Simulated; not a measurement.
# SrHfO3 (model cell, started as cubic perovskite with Hf in the octahedra): following an unstable mode

Wanted: the energy along a soft mode of SrHfO3 (model cell, started as cubic perovskite with Hf in the octahedra) and the structure at the end.

Method: DFT PBEsol, scalar-relativistic, plane waves, PAW; PAW set soft_1.

The structure was built from a prototype and need not be the compound's stable phase.

### 1. The structure

Symmetry: Pm-3m, No. 221, cubic system. The conventional cell has a = 4.106 Å, b = 4.106 Å, c = 4.106 Å, α = 90.00°, β = 90.00°, γ = 90.00°. Nearest to Sr lie 12 O at 2.90 Å. Nearest to Hf lie 6 O at 2.05 Å. Nearest to O lie 2 Hf at 2.05 Å and 4 Sr at 2.90 Å. Farther neighbours and most contacts between anions are not listed.

### 2. Phonons on a q mesh

The cell comes from relaxations at this level that are not shown. Stability and thermal properties need the whole zone. Linear response on a 4×4×4 q mesh gives force constants as far as a supercell of that size would, and the tensors from the zone-centre run are typed in so that the long-range dipole term is interpolated apart.

The input, input.yaml:

```yaml
crystal:
  lattice:
    - [4.1062838629, 0.0, 0.0]
    - [0.0, 4.1062838629, 0.0]
    - [0.0, 0.0, 4.1062838629]
  atoms:
    - { symbol: Sr, position: [0.0, 0.0, 0.0] }
    - { symbol: Hf, position: [0.5, 0.5, 0.5] }
    - { symbol: O, position: [0.5, 0.5, 0.0] }
    - { symbol: O, position: [0.5, 0.0, 0.5] }
    - { symbol: O, position: [0.0, 0.5, 0.5] }
kpoints:
  mp_grid: { grid: [8, 8, 8] }
hamiltonian:
  xc: pbesol
  pseudopotentials: { kind: paw, paw: { folder: soft_1 }, xc_functional: pbe }
scf:
  occupations: { method: fixed }
output:
  eigenvalues: true
phonons:
  method: dfpt
  qmesh: [4, 4, 4]
  temperatures: { t_max: 1000, t_step: 50 }
  qpath:
    path:
      - [[0.0, 0.0, 0.0], [0.0, 0.5, 0.0], [0.5, 0.5, 0.0], [0.0, 0.0, 0.0], [0.5, 0.5, 0.5], [0.0, 0.5, 0.0]]
      - [[0.5, 0.5, 0.5], [0.5, 0.5, 0.0]]
    npoints: 10
  non_analytic_term:
    high_frequency_dielectric_tensor: [[4.4716, 0.0, 0.0], [0.0, 4.4716, 0.0], [0.0, 0.0, 4.4716]]
    born_effective_charges:
      - { species: Sr, tensor: [[2.5895, 0.0, 0.0], [0.0, 2.5895, 0.0], [0.0, 0.0, 2.5895]] }
      - { species: Hf, tensor: [[5.7673, 0.0, 0.0], [0.0, 5.7673, 0.0], [0.0, 0.0, 5.7673]] }
      - { species: O, tensor: [[-1.8567, 0.0, 0.0], [0.0, -1.8567, 0.0], [0.0, 0.0, -4.6434]] }
      - { species: O, tensor: [[-1.8567, 0.0, 0.0], [0.0, -4.6434, 0.0], [0.0, 0.0, -1.8567]] }
      - { species: O, tensor: [[-4.6434, 0.0, 0.0], [0.0, -1.8567, 0.0], [0.0, 0.0, -1.8567]] }
    source: "zone-centre run at this cell"
```

Run with:

```sh
> dft run input.yaml --threads 8 --pin off --max-ram 16384MiB --backend cpu --events-out ev --progress --plain --runs-dir out
```

Numbers of over 12 decimals in the logs are rounded to 6 here.

Output:

```text
Engine: dft, x86_64-unknown-linux-gnu
Pseudopotentials: kind: paw
Pseudopotential: Sr, paw, valence charge 10, recommended cutoff 420 eV (normal), soft_1/Sr.paw
Pseudopotential: Hf, paw, valence charge 26, recommended cutoff 420 eV (normal), soft_1/Hf.paw
Pseudopotential: O, paw, valence charge 6, recommended cutoff 420 eV (normal), soft_1/O.paw
Functional definition: PBEsol
  exchange = pbesol_x
  correlation = pbesol_c
Crystal: 5 atoms, lattice volume = 69.238 Å³
Basis set: ecut = 420 eV, 1357 PW (Γ), exchange–correlation on 60×60×60 points (8 copies of the dense FFT grid, shifted against one another)
Bands: 33, of which v1, the nominal top of the filled ones, is band 27 counted from 1 (26 counted from 0)
Symmetry: 48 space group operations
k-points: 35 of 512
Non-local potential: Sr, projectors of the file, l = 0: 3, l = 1: 2, l = 2: 2
Non-local potential: Hf, projectors of the file, l = 0: 3, l = 1: 2, l = 2: 2, l = 3: 3
Non-local potential: O, projectors of the file, l = 0: 2, l = 1: 2, l = 2: 1
PAW form: soft (Blöchl's): semilocal exchange-correlation on the pseudo side does not see the compensation charge
PAW frozen core: Sr, regenerated for the run's functional, and the local potential with it (the file was generated under x = pbe(κ = 0.804, μ = 0.219515), c = pbe(β = 0.066725))
PAW frozen core: Hf, regenerated for the run's functional, and the local potential with it (the file was generated under x = pbe(κ = 0.804, μ = 0.219515), c = pbe(β = 0.066725))
PAW frozen core: O, regenerated for the run's functional, and the local potential with it (the file was generated under x = pbe(κ = 0.804, μ = 0.219515), c = pbe(β = 0.066725))
PAW one-centre angular grid: Sr, 110 points (default); XC on 64 Gauss nodes
PAW one-centre angular grid: Hf, 590 points (default); XC on 64 Gauss nodes
PAW one-centre angular grid: O, 110 points (default); XC on 64 Gauss nodes
Initial density: superposition of atomic densities (chi_scale 0.1, normalization cell, long waves kept (reshape's long-wave potential 0.00 eV rms))
Initial wavefunctions: pseudopotential atomic-orbital guess
Functional: x = pbesol(κ = 0.804, μ = 0.123457), c = pbesol(β = 0.046)
SCF iter   1: F=—  HF=-20784.020234 eV  |F-HF|=—  |Δ(HF+E_count)|=         —  Δρ=9.19e-2  dr2=4.77e0  ethr=3.10e-3  ⟨swp⟩=5.1  Hψ=4333  notcnv=0  defer=110
preconditioner: auto → Resta (q_TF=auto, 2.618 Å⁻¹)  ε∞=4.7  [insulator: Δε(μ)=2.194 eV  Ē_g=15.450 eV  n_scr=18 (ndim 8)  ℏωp=29.6 eV  f_vac=0.000  ε∞_Penn≈4.7]
SCF iter   2: F=—  HF=-20782.961018 eV  |F-HF|=—  |Δ(HF+E_count)|=    1.06e0  Δρ=3.39e-2  dr2=6.99e-1  ethr=3.10e-3  ⟨swp⟩=2.8  Hψ=2571  notcnv=0  defer=108
SCF iter   3: F=—  HF=-20782.799198 eV  |F-HF|=—  |Δ(HF+E_count)|=   1.62e-1  Δρ=1.87e-2  dr2=2.09e-1  ethr=1.29e-3  ⟨swp⟩=2.0  Hψ=1750  notcnv=0  defer=119
SCF iter   4: F=—  HF=-20782.772933 eV  |F-HF|=—  |Δ(HF+E_count)|=   2.63e-2  Δρ=6.12e-3  dr2=1.36e-2  ethr=3.88e-4  ⟨swp⟩=3.0  Hψ=2195  notcnv=0  defer=127
SCF iter   5: F=—  HF=-20782.779738 eV  |F-HF|=—  |Δ(HF+E_count)|=   6.81e-3  Δρ=2.40e-3  dr2=3.41e-3  ethr=2.51e-5  ⟨swp⟩=2.0  Hψ=1945  notcnv=0  defer=134
SCF iter   6: F=—  HF=-20782.780306 eV  |F-HF|=—  |Δ(HF+E_count)|=   5.68e-4  Δρ=4.08e-4  dr2=1.17e-4  ethr=6.32e-6  ⟨swp⟩=2.2  Hψ=2124  notcnv=0  defer=134
SCF iter   7: F=—  HF=-20782.780468 eV  |F-HF|=—  |Δ(HF+E_count)|=   1.61e-4  Δρ=1.60e-4  dr2=1.91e-5  ethr=2.16e-7  ⟨swp⟩=2.0  Hψ=2046  notcnv=0  defer=119
SCF iter   8: F=—  HF=-20782.780490 eV  |F-HF|=—  |Δ(HF+E_count)|=   2.28e-5  Δρ=5.23e-5  dr2=2.21e-6  ethr=3.54e-8  ⟨swp⟩=2.0  Hψ=1972  notcnv=0  defer=87
SCF iter   9: F=—  HF=-20782.780491 eV  |F-HF|=—  |Δ(HF+E_count)|=   5.15e-7  Δρ=1.11e-5  dr2=1.12e-7  ethr=4.10e-9  ⟨swp⟩=2.3  Hψ=1942  notcnv=0  defer=73
SCF iter  10: F=—  HF=-20782.780491 eV  |F-HF|=—  |Δ(HF+E_count)|=   3.14e-9  Δρ=1.62e-6  dr2=1.33e-9  ethr=2.07e-10  ⟨swp⟩=2.2  Hψ=1883  notcnv=0  defer=73
SCF iter  11: F=—  HF=-20782.780491 eV  |F-HF|=—  |Δ(HF+E_count)|=  5.86e-10  Δρ=2.51e-7  dr2=3.14e-11  ethr=2.46e-12  ⟨swp⟩=2.2  Hψ=2046  notcnv=0  defer=73
SCF iter  12: F=-20782.780491 eV  HF=-20782.780491 eV  |F-HF|=3.64e-12  |Δ(HF+E_count)|=  3.27e-11  Δρ=9.94e-8  dr2=4.26e-12  ethr=1.00e-12  ⟨swp⟩=15.6  Hψ=7935  notcnv=0
SCF 1 converged in 12 iterations: F = -20782.780491 eV  dr2 = 4.26e-12
  greatest PAW one-centre occupation: 0.999 electrons in one spin orbital (limit 2), on the Hf atom at site 1 (counted from 0), in its partial waves of l = 0
NSCF: frozen V_eff on 35 k-points
NSCF: frozen V_eff on 125 k-points
DFPT response loops at q = (0, 0, 0) (fractional): preconditioner auto → none (the input reference at scf.mixing.eps_inf says where Resta's filter doesn't serve); β = 0.50; Broyden in place of MSR1
NSCF: frozen V_eff on 400 k-points
DFPT response loops at q = (0, 0, 0.25) (fractional): preconditioner auto → Resta (q_TF=auto, 2.618 Å⁻¹)  ε∞=4.0 (no band partly filled); β = 1.00, the filter's whole step (`scf.mixing.beta` (0.50) is not read by the response loops at its default; to damp them type it under 1.00, their step now; it binds the ground state too); Broyden in place of MSR1
NSCF: frozen V_eff on 250 k-points
DFPT response loops at q = (0, 0, -0.5) (fractional): mixed as the last ones told, above
NSCF: frozen V_eff on 640 k-points
DFPT response loops at q = (0, 0.25, 0.25) (fractional): mixed as the last ones told, above
NSCF: frozen V_eff on 400 k-points
DFPT response loops at q = (0, 0.25, -0.5) (fractional): mixed as the last ones told, above
NSCF: frozen V_eff on 250 k-points
DFPT response loops at q = (0, -0.5, -0.5) (fractional): mixed as the last ones told, above
NSCF: frozen V_eff on 1024 k-points
DFPT response loops at q = (0.25, 0.25, 0.25) (fractional): preconditioner auto → none (the input reference at scf.mixing.eps_inf says where Resta's filter doesn't serve); β = 0.50; Broyden in place of MSR1
NSCF: frozen V_eff on 640 k-points
DFPT response loops at q = (0.25, 0.25, -0.5) (fractional): preconditioner auto → Resta (q_TF=auto, 2.618 Å⁻¹)  ε∞=4.0 (no band partly filled); β = 1.00, the filter's whole step (`scf.mixing.beta` (0.50) is not read by the response loops at its default; to damp them type it under 1.00, their step now; it binds the ground state too); Broyden in place of MSR1
NSCF: frozen V_eff on 400 k-points
DFPT response loops at q = (0.25, -0.5, -0.5) (fractional): mixed as the last ones told, above
NSCF: frozen V_eff on 250 k-points
DFPT response loops at q = (-0.5, -0.5, -0.5) (fractional): preconditioner auto → none (the input reference at scf.mixing.eps_inf says where Resta's filter doesn't serve); β = 0.50; Broyden in place of MSR1
SCF converged after 12 iterations
Free energy (F): -20782.780491 eV
Harris-Foulkes:  -20782.780491 eV  (|F-HF|=3.64e-12)
Internal energy: -20782.780491 eV  (E = F + TS)
E sigma→0 (E₀):  -20782.780491 eV
Fermi energy:    10.345011 eV
--- Per-component energies (eV) ---
  E_band       = -152.105945
  E_kinetic    = 1145.111498
  E_local      = -9516.764070  (includes V_loc(G=0)·N_el)
  E_nonlocal   = 464.287195
  E_hartree    = 4341.767244
  E_xc         = -651.961655
  E_vxc        = -684.173440  (∫ρ·V_xc dr)
  E_paw        = -10692.053282  (= ΣΔE_a)
  E_vpaw       = -244.103981  (= ΣTr[D̂ρ^β])
  E_aug_tail   = 0.002306  (compensation charges beyond the density's cutoff)
  E_ewald      = -5874.660994
  E_core_change = 1.491268  (= ΣΔE_core)
  E_smearing   = -0.000000  (= −TS)
  E_closure    = -0.000000  (closes the sum)
  Σ components = -20782.780491   (vs F -20782.780491, Δ=0.00e0)
--- Band table (eV; the first three rows and the last of 35) ---
  k-point 0: bands = [... 23 lower, 9.3642, 10.1688, 10.1688, 10.1688, 14.0688, 14.0688, 14.0688, 14.9098, ... 2 higher]
  k-point 1: bands = [... 23 lower, 9.2507, 9.6536, 10.1140, 10.1140, 14.1370, 14.4582, 14.4582, 15.2569, ... 2 higher]
  k-point 2: bands = [... 23 lower, 8.8338, 9.0007, 10.0326, 10.0326, 14.3197, 15.3858, 15.3858, 15.9445, ... 2 higher]
  k-point 34: bands = [... 23 lower, 6.8128, 10.3450, 10.3450, 10.3450, 16.5496, 16.5496, 16.5496, 18.6046, ... 2 higher]
--- Phonons (Γ-DFPT): 4 representative perturbations + reference (Σ response iterations 12) ---
  ASR residual: 8.196e-5 → 0.000e0 eV/Å²; symmetrization residual: 2.238e-6 eV/Å²
  ASR residual per site (eV/Å²): 4.76e-5 2.72e-5 8.20e-5 8.20e-5 8.20e-5
  Γ frequencies (cm⁻¹): -58.74 -58.74 -58.74 0.00 0.00 0.00 120.15 120.15 120.15 179.47 179.47 179.47 587.68 587.68 587.68
--- Phonons (arbitrary-q DFPT): 10 irreducible q on the 4×4×4 mesh ---
  q = [0.0000, 0.0000, 0.0000] (star 1, of the zone-centre solve; hermiticity 2.46e-7, symmetrization 8.84e-13): -58.74 -58.74 -58.74 -0.00 0.00 0.00 120.15 120.15 120.15 179.47 179.47 179.47 587.68 587.68 587.68
  q = [0.0000, 0.0000, 0.2500] (star 6, 9 solved perturbations in 1560 linear systems a pass and spin channel, the states on 200 of 512 k-point pairs; hermiticity 2.08e-7, symmetrization 4.85e-13): -14.22 -14.22 51.58 51.58 114.11 144.64 149.16 153.07 153.07 201.88 201.88 360.90 583.82 583.82 777.64
  q = [0.0000, 0.0000, -0.5000] (star 3, 9 solved perturbations in 975 linear systems a pass and spin channel, the states on 125 of 512 k-point pairs; hermiticity 1.82e-7, symmetrization 1.22e-12): 46.17 46.17 64.77 64.77 144.50 156.89 156.89 170.93 176.88 240.47 240.47 372.11 579.62 579.62 798.23
  q = [0.0000, 0.2500, 0.2500] (star 12, 9 solved perturbations in 2460 linear systems a pass and spin channel, the states on 320 of 512 k-point pairs; hermiticity 1.10e-7, symmetrization 2.44e-13): -60.95 38.94 39.05 84.85 88.75 130.30 140.60 194.48 205.50 239.97 250.84 370.40 580.02 624.30 798.74
  q = [0.0000, 0.2500, -0.5000] (star 12, 15 solved perturbations on 200 of 512 k-point pairs; hermiticity 9.18e-8, symmetrization 4.68e-14): -85.77 43.05 55.93 61.66 96.89 134.42 171.40 200.84 241.11 259.02 286.45 379.30 575.87 631.05 818.37
  q = [0.0000, -0.5000, -0.5000] (star 3, 9 solved perturbations in 975 linear systems a pass and spin channel, the states on 125 of 512 k-point pairs; hermiticity 1.44e-7, symmetrization 2.59e-13): -163.57 -19.41 -19.41 63.97 104.61 166.96 166.96 241.82 241.82 301.89 301.89 386.78 571.78 649.77 838.42
  q = [0.2500, 0.2500, 0.2500] (star 8, 4 solved perturbations in 1376 linear systems a pass and spin channel, the states on 512 of 512 k-point pairs; hermiticity 4.54e-8, symmetrization 4.36e-13): -70.51 -39.10 -39.10 66.38 66.38 76.74 178.97 192.05 192.05 299.07 299.07 370.84 620.20 620.20 817.39
  q = [0.2500, 0.2500, -0.5000] (star 12, 9 solved perturbations in 2460 linear systems a pass and spin channel, the states on 320 of 512 k-point pairs; hermiticity 1.28e-7, symmetrization 2.84e-12): -108.27 -67.71 -17.48 57.97 59.78 80.58 182.17 186.06 238.74 314.86 327.49 375.25 616.02 632.65 835.18
  q = [0.2500, -0.5000, -0.5000] (star 6, 9 solved perturbations in 1560 linear systems a pass and spin channel, the states on 200 of 512 k-point pairs; hermiticity 1.24e-7, symmetrization 1.11e-13): -169.74 -93.22 -93.22 67.43 67.80 67.80 177.61 236.12 236.12 342.54 342.54 376.40 618.53 645.13 852.00
  q = [-0.5000, -0.5000, -0.5000] (star 1, 4 solved perturbations in 350 linear systems a pass and spin channel, the states on 125 of 512 k-point pairs; hermiticity 1.73e-7, symmetrization 6.30e-12): -175.82 -175.82 -175.82 68.28 68.28 68.28 230.32 230.32 230.32 365.51 365.51 365.51 640.43 640.43 866.04
  sum rule: each row above includes the acoustic sum rule's correction from the zone centre's row sums; it moved no ω² by more than (1.18 cm⁻¹)²
  mesh force constants: q→R imaginary residual 1.28e-18; ASR residual 8.196e-5 → 0.000e0 eV/Å²; symmetrization residual 2.132e-14 eV/Å²
  interpolated dispersion: 63 rows × 15 modes
  density of states and harmonic sums: on the 16×16×16 q-mesh, interpolated from the force constants of a 4×4×4 supercell (with the dipole–dipole term of supplied tensors)
  largest difference from the sums on the solved wave vectors: F 1.00e-1 eV, S 1.35e-4 and C_V 3.45e-5 eV/K
  zero-point energy: 0.239803 eV/cell   skipped modes (ω ≤ 0): 292, of them read as no rigid motion or as one in doubt: 289 (1.660e0 modes/cell left out, lowest -175.82 cm⁻¹)   left out of the sums: 1.11e-1 of the cell's modes: C_V's classical limit lies that fraction below 3 k_B per atom; for a crystal, a wire or a layer, F and S can be off by more, and a phonons.interpolated_qmesh denser along its periods is the remedy for the sampling
```

The job ended after 11 min (8 threads of Intel Xeon at 2.70GHz, shared host; peak memory 2.9 GiB; 68 min of CPU time).

The column dr2 measures how far the density is from self-consistency, as an energy; F and HF (Harris–Foulkes) agree once it is small.

Numbers from this step:

```
gap on the k-mesh                                       : 3.724 eV
volume per atom                                         : 13.85 Å³
sum-rule residual before enforcement                    : 8.20e-5 eV/Å²
lowest frequency on the path                            : -175.8 cm⁻¹
point group                                             : m-3m
highest frequency on the path or at a solved wavevector : 866.0 cm⁻¹
highest optical mode at the zone centre (no LO-TO term) : 587.7 cm⁻¹
lowest optical zone-centre mode                         : -58.74 cm⁻¹
lowest mode on the q mesh (acoustic modes at Γ apart)   : -175.8 cm⁻¹
```

Frequencies (cm⁻¹) solved at each irreducible wavevector; negative means imaginary. Frequencies by wavevector, by row:

| q in reciprocal lattice units | star | mode 1 | mode 2 | mode 3 | mode 4 | mode 13 | mode 14 | mode 15 |
| --- | --- | --- | --- | --- | --- | --- | --- | --- |
| 0 0 0 | 1 | -58.7 | -58.7 | -58.7 | 0 | 587.7 | 587.7 | 587.7 |
| 0 0 0.25 | 6 | -14.2 | -14.2 | 51.6 | 51.6 | 583.8 | 583.8 | 777.6 |
| 0 0 -0.5 | 3 | 46.2 | 46.2 | 64.8 | 64.8 | 579.6 | 579.6 | 798.2 |
| 0 0.25 0.25 | 12 | -61 | 38.9 | 39 | 84.8 | 580 | 624.3 | 798.7 |
| 0 0.25 -0.5 | 12 | -85.8 | 43 | 55.9 | 61.7 | 575.9 | 631 | 818.4 |
| 0 -0.5 -0.5 | 3 | -163.6 | -19.4 | -19.4 | 64 | 571.8 | 649.8 | 838.4 |
| 0.25 0.25 0.25 | 8 | -70.5 | -39.1 | -39.1 | 66.4 | 620.2 | 620.2 | 817.4 |
| 0.25 0.25 -0.5 | 12 | -108.3 | -67.7 | -17.5 | 58 | 616 | 632.6 | 835.2 |
| 0.25 -0.5 -0.5 | 6 | -169.7 | -93.2 | -93.2 | 67.4 | 618.5 | 645.1 | 852 |
| -0.5 -0.5 -0.5 | 1 | -175.8 | -175.8 | -175.8 | 68.3 | 640.4 | 640.4 | 866 |

Interpolated from a 4×4×4 q mesh, with the LO-TO term (at Γ the limit along the path; where Γ stands inside the path, tables give the limit on arrival). The phonon branches at the labelled points (cm⁻¹):

| point | branch 1 | branch 2 | branch 3 | branch 4 | branch 12 | branch 13 | branch 14 | branch 15 |
| --- | --- | --- | --- | --- | --- | --- | --- | --- |
| Γ | -59 | -59 | 0 | 0 | 348 | 588 | 588 | 752 |
| halfway | -14 | -14 | 52 | 52 | 361 | 584 | 584 | 778 |
| X | 46 | 46 | 65 | 65 | 372 | 580 | 580 | 798 |
| halfway | -86 | 43 | 56 | 62 | 379 | 576 | 631 | 818 |
| M | -164 | -19 | -19 | 64 | 387 | 572 | 650 | 838 |
| halfway | -61 | 39 | 39 | 85 | 370 | 580 | 624 | 799 |
| Γ | -59 | -59 | 0 | 0 | 348 | 588 | 588 | 752 |
| halfway | -70 | -39 | -39 | 66 | 371 | 620 | 620 | 817 |
| R | -176 | -176 | -176 | 68 | 366 | 640 | 640 | 866 |
| halfway | -108 | -68 | -18 | 58 | 375 | 616 | 633 | 835 |
| X | 46 | 46 | 65 | 65 | 372 | 580 | 580 | 798 |
| jump to R | -176 | -176 | -176 | 68 | 366 | 640 | 640 | 866 |
| halfway | -170 | -93 | -93 | 67 | 376 | 618 | 645 | 852 |
| M | -164 | -19 | -19 | 64 | 387 | 572 | 650 | 838 |

Symmetry leaves 10 wavevectors to solve. The lowest mode among them, the acoustic zeros apart, lies at q = (-0.5, -0.5, -0.5) and is imaginary, 175.8i cm⁻¹, so the energy falls along it.

### 3. The mode frozen in, largest atomic shift 0 Å

The mode followed lies at q = (-0.5, -0.5, -0.5) with frequency 175.8i cm⁻¹ and is 3-fold degenerate, the softest among the wavevectors solved. At small amplitude the distorted cell has space group no. 167 by a symmetry search on the positions. The undistorted cell that holds it gives the zero of energy on the same k mesh.

System of this step: SrHfO3 (model cell, started as cubic perovskite with Hf in the octahedra). The structure is cubic, space group Pm-3m (No. 221). Conventional cell: a = 4.106 Å, b = 4.106 Å, c = 4.106 Å, α = 90.00°, β = 90.00°, γ = 90.00°. Nearest to Sr lie 12 O at 2.90 Å. Hf has 6 O at 2.05 Å nearest. O has 2 Hf at 2.05 Å and 4 Sr at 2.90 Å nearest. Farther neighbours and most contacts between anions are not listed.

The input, input.yaml:

```yaml
crystal:
  lattice:
    - [4.1062838629, 4.1062838629, 0.0]
    - [4.1062838629, 0.0, 4.1062838629]
    - [4.1062838629, 0.0, -4.1062838629]
  atoms:
    - { symbol: Sr, position: [0.0, 0.5, 0.5] }
    - { symbol: Sr, position: [0.0, 0.0, 0.0] }
    - { symbol: Hf, position: [0.5, 0.25, 0.75] }
    - { symbol: Hf, position: [0.5, 0.75, 0.25] }
    - { symbol: O, position: [0.5, 0.5, 0.5] }
    - { symbol: O, position: [0.5, 0.0, 0.0] }
    - { symbol: O, position: [0.0, 0.0, 0.5] }
    - { symbol: O, position: [0.0, 0.5, 0.0] }
    - { symbol: O, position: [0.5, 0.0, 0.5] }
    - { symbol: O, position: [0.5, 0.5, 0.0] }
kpoints:
  mp_grid: { grid: [6, 6, 6] }
hamiltonian:
  xc: pbesol
  pseudopotentials: { kind: paw, paw: { folder: soft_1 }, xc_functional: pbe }
scf:
  occupations: { method: gaussian, width: 0.02 }
output:
  forces: true
  stress: true
  eigenvalues: true
```

Output:

```text
[...]
Crystal: 10 atoms, lattice volume = 138.477 Å³
Basis set: ecut = 420 eV, 2733 PW (Γ), exchange–correlation on 80×80×80 points (8 copies of the dense FFT grid, shifted against one another)
Bands: 65, of which v1, the nominal top of the filled ones, is band 54 counted from 1 (53 counted from 0)
Symmetry: 96 space group operations
[...]
k-points: 16 of 216
[...]
k-point 0: bands = [... 50 lower, 10.1688, 10.3450, 10.3450, 10.3450, 14.0688, 14.0688, 14.0688, 14.9098, ... 5 higher]
  k-point 1: bands = [... 50 lower, 9.9441, 10.1776, 10.1776, 10.2719, 14.4147, 14.4306, 14.4306, 15.3646, ... 5 higher]
  k-point 2: bands = [... 50 lower, 9.5895, 9.8224, 9.8224, 10.0781, 15.1457, 15.1457, 15.3157, 16.2644, ... 5 higher]
  k-point 15: bands = [... 50 lower, 9.4233, 9.5665, 9.7881, 10.0774, 15.2339, 16.3554, 16.7054, 16.8808, ... 5 higher]
[key lines of the parts left out:]
SCF converged after 10 iterations
Free energy (F): -41565.561177 eV
Fermi energy:    12.206928 eV
P = ⅓ Tr σ = -0.0055 GPa (-0.055 kbar)
```

Wall time 3 s (8 threads); peak memory 0.76 GiB.

Numbers from this step:

```
pressure                         : -0.005515 GPa
energy from the undistorted cell : 0 meV/atom
```

At this level the gap is 3.72 eV on the k-mesh of the self-consistent run, which can miss the band edges.

[end of part 1 of 3]

[Logs are printed without paths, hosts, clocks, repeated set-up lines and the standing remarks that a program may print on its own settings, such as how far it seeks lower states.]

[Hosts, paths, dates, database ids (printed as entryN), source tags and the programs' standing remarks are cut or masked in the printed files.]
